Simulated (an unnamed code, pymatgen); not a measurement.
# Mg₂B₄Ru: how the pattern answers Ru on site 1 exchanged with Mg on site 2

```cif
data_sample
_cell_length_a 3.03536
_cell_length_b 3.37327
_cell_length_c 14.08832
_cell_angle_alpha 90.0000
_cell_angle_beta 90.0000
_cell_angle_gamma 90.0000
_space_group_name_H-M_alt 'Immm'
_space_group_IT_number 71
loop_
_space_group_symop_operation_xyz
  'x,y,z'
  '-x,-y,-z'
  '-x,-y,z'
  'x,y,-z'
  'x,-y,-z'
  '-x,y,z'
  '-x,y,-z'
  'x,-y,z'
  'x+1/2,y+1/2,z+1/2'
  '-x+1/2,-y+1/2,-z+1/2'
  '-x+1/2,-y+1/2,z+1/2'
  'x+1/2,y+1/2,-z+1/2'
  'x+1/2,-y+1/2,-z+1/2'
  '-x+1/2,y+1/2,z+1/2'
  '-x+1/2,y+1/2,-z+1/2'
  'x+1/2,-y+1/2,z+1/2'
loop_
_atom_site_label
_atom_site_type_symbol
_atom_site_fract_x
_atom_site_fract_y
_atom_site_fract_z
_atom_site_occupancy
  Ru1 Ru 0.500000 0.000000 0.000000 1
  Mg1 Mg 0.000000 0.000000 0.81844 1
  B1 B 0.500000 0.000000 0.56276 1
  B2 B 0.000000 0.000000 0.61851 1
```

The structure is made up (other elements in a known structure type) and was relaxed with DFT (r2SCAN) in that symmetry; it need not be stable.

Calculated pattern (pymatgen): kinematic powder X-ray diffraction, neutral independent atoms without anomalous dispersion, Lorentz-polarisation factor of an unpolarised beam without monochromator, isotropic B of 1.02 Å² (Ru), 1.21 Å² (Mg) and 2.02 Å² (B).

Radiation: Mo Kα (mean) X-rays, λ = 0.71073 Å; lines of intensity 0.1 or more. Sites are counted in the order of the table. The series: Ru on site 1 exchanged with Mg on site 2. At x = 0.4 the mixed sites hold 0.6 Ru, 0.4 Mg (multiplicity 2); 0.8 Mg, 0.2 Ru (multiplicity 4), and the other members scale with x.

Line positions don't change along the series; relative intensities do. The table stops at 35.2°.

```
2θ (°)     hkl  x = 0   0.08   0.15   0.25    0.4
  5.78     002  100.0  100.0  100.0   74.3   33.0
 11.58     004   16.4   17.4   18.6   15.6    9.6
 12.44     011   41.5   49.4   59.2   60.4   54.2
 13.76     101   21.5   21.8   22.2   17.1    8.3
 14.91     013    9.3    7.5    5.6    2.0   <0.1
 16.03     103   43.0   55.1   70.6   79.6   83.9
 17.41     006   15.8   20.1   25.5   28.3   29.2
 18.12     110    4.4    3.3    2.2    0.5    0.3
 18.92     015   37.8   48.0   61.0   68.0   70.5
 19.04     112   58.8   73.4   91.8  100.0  100.0
 19.82     105    3.7    3.0    2.2    0.8   <0.1
 21.56     114   29.2   34.4   40.8   41.0   35.8
 23.28     008    1.1    0.9    0.6    0.2   <0.1
 23.73     017    7.4    8.2    9.2    8.5    6.3
 24.33     020   10.3   13.2   17.0   19.2   20.4
 24.46     107   10.3   12.2   14.4   14.5   12.7
 25.02     022    3.8    3.7    3.6    2.5    1.0
 25.23     116    3.5    2.8    2.1    0.8   <0.1
 27.02     024    3.2    3.5    3.7    3.2    2.1
 27.08     200    7.0    9.0   11.6   13.1   13.9
 27.72     202    2.7    2.6    2.5    1.8    0.7
 28.05     121    5.1    5.2    5.3    4.1    2.0
 28.99     019    1.8    1.6    1.5    0.9    0.2
 29.22  0 0 10    2.4    3.0    3.6    3.7    3.4
 29.27     123   13.2   16.9   21.6   24.3   25.7
 29.54     204    2.3    2.5    2.7    2.4    1.5
 29.60     109    8.1   10.1   12.7   13.9   14.0
 29.66     118   10.6   13.5   17.3   19.5   20.5
 29.90     211    6.9    8.2    9.9   10.2    9.3
 30.07     026    5.5    7.0    8.8    9.8   10.2
 31.05     213    1.9    1.5    1.2    0.4   <0.1
 31.57     125    1.7    1.4    1.1    0.4   <0.1
 32.38     206    4.1    5.2    6.6    7.4    7.6
 33.24     215   10.4   13.2   16.7   18.6   19.3
 33.92     028    0.6    0.5    0.4    0.1   <0.1
 34.53  0 1 11    4.5    5.8    7.5    8.5    9.0
 34.60  1 1 10    1.8    1.8    1.8    1.3    0.5
 34.77     127    5.5    6.5    7.6    7.6    6.6
 35.05  1 0 11    0.5    0.4    0.3   <0.1   <0.1
 35.24  0 0 12    1.1    1.3    1.6    1.6    1.5
```

Among lines that reach an intensity of 2 and stay in both lists, at x = 0.4 020 rises most in proportion (10.3 to 20.4) and 110 falls most (4.4 to 0.3). Each list is scaled to its own strongest line, so a change of that line moves all others; ratios of lines are what counts.

The contrast between Ru and Mg is 32 electrons for X-rays and 1.66 fm for neutrons (7.03 and 5.375 fm).

The same ends with neutrons of λ = 1.5402 Å (absorption by B left out) (isotropic B of 0.58 Å² (Ru), 0.6 Å² (Mg) and 0.89 Å² (B)), 2θ from 0° to 70°, the lines of either list (24 at most); a dash means under 0.1:

```csv
2θ (°),hkl,x = 0,0.4
12.55,002,44.0,33.6
25.26,004,4.0,5.4
27.15,011,9.7,11.2
32.65,013,0.1,0.9
35.17,103,8.0,8.1
38.29,006,2.6,2.6
39.91,110,1.8,3.4
41.72,015,99.6,100.0
42.00,112,100.0,98.9
43.79,105,4.8,6.8
47.82,114,65.7,62.6
51.86,008,0.6,1.0
52.92,017,8.1,7.1
54.34,020,54.3,55.0
54.66,107,38.4,36.9
56.00,022,4.6,3.5
56.50,116,6.6,9.2
60.83,024,1.4,1.9
60.98,200,44.0,44.5
62.54,202,3.8,2.8
66.27,0 0 10,1.8,1.6
66.39,123,5.4,5.4
67.08,204,1.1,1.5
67.22,109,55.0,54.9
```

Measured cost of this study's runs, whether or not they are used above (Mg2B4Ru), all on 4 threads of Arm Neoverse V1, shared host:

| program | run | level | atoms | k-mesh | cutoff | runs | wall time |
| --- | --- | --- | --- | --- | --- | --- | --- |
| pymatgen | X-ray powder pattern | – | – | – | – | 3 | 1.5 s each |
| pymatgen | neutron powder pattern | – | – | – | – | 2 | 1.5 s each |
| unnamed code | cell relaxation | r2SCAN | 7 | 11×11×11 | 500 eV | 1 | 1.7 min |

[Logs are printed without paths, hosts, clocks, repeated set-up lines and the standing remarks that a program may print on its own settings, such as how far it seeks lower states.]

[A formula made up here can match a known compound.]
